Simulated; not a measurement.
## BiN (built on the sites of a database entry of SbAs), mode at Γ of 228.9i cm⁻¹, pattern of space group no. 107: energy from the parent against largest atomic shift, fitted and tested on a withheld row

System: BiN (built on the sites of a database entry of SbAs), mode at Γ of 228.9i cm⁻¹, pattern of space group no. 107, 1 Bi and 1 N in the cell. Cell as run: a = 3.664, b = 3.664, c = 3.664 Å, angles 60.0, 60.0, 60.0°, 2 atoms. From the study “What BiN (built on the sites of a database entry of SbAs) distorts into”.

Method: DFT RPBE, scalar-relativistic, plane waves, PAW. Settings shared by all rows: cutoff 420 eV. Each path keeps the symmetry of its pattern, so a lower phase may lie along a pattern not tried.

Results; the value marked ? is withheld:

| largest atomic shift (Å) | energy from the parent (meV/atom) |
| --- | --- |
| 0 | 0.00 |
| 0.04 | -1.14 |
| 0.08 | -4.44 |
| 0.14 | ? |
| 0.22 | -25.66 |
| 0.32 | -33.54 |
| 0.45 | 6.51 |

**Question.** Choose a law, fit it, and give the withheld energy from the parent (largest atomic shift = 0.14 Å).

**Law.** Measured from the parent, where it is zero, the energy is expanded in even powers of the amplitude, as for a mode whose two signs are alike. In symbols, E = c2 u² + c4 u⁴ + c6 u⁶, with energy from the parent in meV/atom.

**Fit.** Least squares on 5 rows gives c2 = -717.087, c4 = 3911.04 and c6 = -1042.54.

| largest atomic shift (Å) | computed | fit | computed − fit |
| --- | --- | --- | --- |
| 0.04 | -1.14 | -1.137 | -0.003 |
| 0.08 | -4.44 | -4.429 | -0.011 |
| 0.22 | -25.66 | -25.663 | 0.003 |
| 0.32 | -33.54 | -33.539 | -0.001 |
| 0.45 | 6.51 | 6.510 | 0.000 |

The quadratic term is negative, so the parent is unstable along this mode; the fit's minimum lies at u = 0.309 Å, 33.7 meV/atom down.

**Prediction.** At largest atomic shift = 0.14 Å the law predicts -12.560 meV/atom. The computed value is -12.59 meV/atom, 0.030 below the prediction (0.2 % of it). The row lies between fitted rows, so this is an interpolation. The miss is 5.8 times the rms residual of the fit, 0.005.

Wall times in the study that this comes from, which may hold more runs than are used here (RPBE, BiN, 2 atoms, cutoff 420 eV), all on 4 threads of Arm Neoverse V2, shared host:

| run | k-mesh | q-mesh | runs | wall time |
| --- | --- | --- | --- | --- |
| SCF | 6×6×6 | – | 1 | 0.47 s |
| cell relaxation | 6×6×6 | – | 1 | 2.5 s |
| cell relaxation | 9×9×9 | – | 1 | 3 s |
| cell relaxation | 10×10×10 | – | 1 | 2.1 s |
| cell relaxation | 12×12×12 | – | 1 | 6 s |
| DFPT phonons | 12×12×12 | – | 1 | 24 s |
| DFPT phonons | 12×12×12 | 4×4×4 | 1 | 12 min |
| SCF | 12×12×12 | – | 7 | 1.3 to 6.7 s each |

[Hosts, paths, dates, database ids (printed as entryN), source tags and the programs' standing remarks are cut or masked in the printed files.]
